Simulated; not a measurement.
```xyz
11
Lattice="3.800 0.000 0.000 0.000 5.374 0.000 0.000 0.000 24.894" Properties=species:S:1:pos:R:3 subject="Simulated STM of Rh(110)-(2x1)-Te, shortbridge site" method="plane-wave DFT, PBEsol, built-in PAW; Tersoff-Hamann images (and 3 further levels or steps)" program="unnamed code" settings_of_one_run="cutoff 420 eV, 16×12×1 k-mesh, Fermi-Dirac occupations, smearing width 0.05 eV, surface Rh(110)-(2x1)-Te, shortbridge site, biases (-0.1, -0.5, -1, 0.1, 0.5, 1) V, heights (3, 4.5) Å" cost="6 runs, 19 min in all on 4 threads of Arm Neoverse V1, shared host (the runs of this entry)" notes="The program’s warnings: xc potential rough in thin density. Windows of 0.1 eV or less hold few states of the mesh, so their images are sensitive to sampling. The in-plane cell was held at the value typed in, not relaxed. Spin-orbit coupling is left out, which matters for the bands of elements this heavy." work_function="4.66 eV" filled_states_sample_bias_minus_0p1_v_setpoint_the_mean_density_at_3_a="corrugation 1.2 Å, highest over Te" filled_states_sample_bias_minus_0p1_v_setpoint_the_mean_density_at_4p5_a="corrugation 0.51 Å, highest over Te" filled_states_sample_bias_minus_0p5_v_setpoint_the_mean_density_at_3_a="corrugation 1.2 Å, highest over Te" filled_states_sample_bias_minus_0p5_v_setpoint_the_mean_density_at_4p5_a="corrugation 0.62 Å, highest over Te" filled_states_sample_bias_minus_1_v_setpoint_the_mean_density_at_3_a="corrugation 1.3 Å, highest over Te" filled_states_sample_bias_minus_1_v_setpoint_the_mean_density_at_4p5_a="corrugation 0.62 Å, highest over Te" empty_states_sample_bias_plus_0p1_v_setpoint_the_mean_density_at_4p5_a="corrugation 0.63 Å, highest over Te" empty_states_sample_bias_plus_0p5_v_setpoint_the_mean_density_at_3_a="corrugation 1.5 Å, highest over Te" empty_states_sample_bias_plus_0p5_v_setpoint_the_mean_density_at_4p5_a="corrugation 0.63 Å, highest over Te" empty_states_sample_bias_plus_1_v_setpoint_the_mean_density_at_3_a="corrugation 1.3 Å, highest over Te" empty_states_sample_bias_plus_1_v_setpoint_the_mean_density_at_4p5_a="corrugation 0.59 Å, highest over Te"
Rh    0.000    0.000    8.500
Rh    0.000    2.687    8.500
Rh    1.900    1.344    9.844
Rh    1.900    4.031    9.844
Rh    0.000    0.006   11.127
Rh    0.000    2.681   11.127
Rh    1.900    1.344   12.507
Rh    1.900    4.031   12.541
Rh    0.000   -0.045   13.753
Rh    0.000    2.732   13.753
Te    0.000    1.344   15.829
```

[Logs are printed without paths, hosts, clocks, repeated set-up lines and the standing remarks that a program may print on its own settings, such as how far it seeks lower states.]

[Hosts, paths, dates, database ids (printed as entryN), source tags and the programs' standing remarks are cut or masked in the printed files.]
